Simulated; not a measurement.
## CsPbCl3 (model cell, started as cubic perovskite with Pb in the octahedra), mode at Γ of 11.4i cm⁻¹, pattern of space group no. 115: energy from the parent against largest atomic shift, fitted and tested on a withheld row

System: CsPbCl3 (model cell, started as cubic perovskite with Pb in the octahedra), mode at Γ of 11.4i cm⁻¹, pattern of space group no. 115, 1 Cs, 1 Pb and 3 Cl in the cell. Cell as run: a = 5.626, b = 5.626, c = 5.626 Å, angles 90.0, 90.0, 90.0°, 5 atoms. From the study “CsPbCl3 (model cell, started as cubic perovskite with Pb in the octahedra): a soft mode frozen in”.

Method: DFT PBEsol, scalar-relativistic, plane waves, PAW. Settings shared by all rows: cutoff 420 eV, 4×4×4 k-mesh. Spin-orbit coupling is left out, which can matter for the heavy elements here. The starting cell was built on a prototype and not taken from a measurement, so the phase need not exist.

The table, with one value held back:

| largest atomic shift (Å) | energy from the parent (meV/atom) |
| --- | --- |
| 0 | 0.000 |
| 0.04 | -0.005 |
| 0.08 | -0.016 |
| 0.14 | -0.015 |
| 0.22 | ? |
| 0.32 | 1.001 |
| 0.45 | 4.286 |

Q: What energy from the parent should the row at largest atomic shift = 0.22 Å hold? Fit a suitable law to the other rows.

**Law.** Measured from the parent, where it is zero, the energy is expanded in even powers of the amplitude, as for a mode whose two signs are alike. In symbols, E = c2 u² + c4 u⁴ + c6 u⁶, with energy from the parent in meV/atom.

**Fit.** Least squares on 5 rows gives c2 = -3.402, c4 = 136.218 and c6 = -73.5696.

| largest atomic shift (Å) | computed | fit | computed − fit |
| --- | --- | --- | --- |
| 0.04 | -0.005 | -0.0051 | 0.0001 |
| 0.08 | -0.016 | -0.0162 | 0.0002 |
| 0.14 | -0.015 | -0.0149 | -0.0001 |
| 0.32 | 1.001 | 1.0010 | 0.0000 |
| 0.45 | 4.286 | 4.2860 | 0.0000 |

The quadratic term is negative, so the parent is unstable along this mode; the fit's minimum lies at u = 0.112 Å, 0.0214 meV/atom down.

**Prediction.** At largest atomic shift = 0.22 Å the law predicts 0.1461 meV/atom. The computed value is 0.148 meV/atom, 0.0019 above the prediction. The row lies between fitted rows, so this is an interpolation. The miss is 17 times the rms residual of the fit, 0.0001.

Measured cost of this study's runs, whether or not they are used above (PBEsol, CsPbCl3, 5 atoms, k-mesh 4×4×4, cutoff 420 eV), all on 8 threads of AMD EPYC 7R43 (Zen 3), shared host:

| run | q-mesh | runs | wall time |
| --- | --- | --- | --- |
| SCF | – | 30 | 1 to 7.3 s each |
| cell relaxation | – | 6 | 6.6 to 46 s each |
| DFPT phonons | 1×1×1 | 1 | 2 min |
| DFPT phonons and Raman tensors | – | 3 | 10 to 12 min each |

[Hosts, paths, dates, database ids (printed as entryN), source tags and the programs' standing remarks are cut or masked in the printed files.]
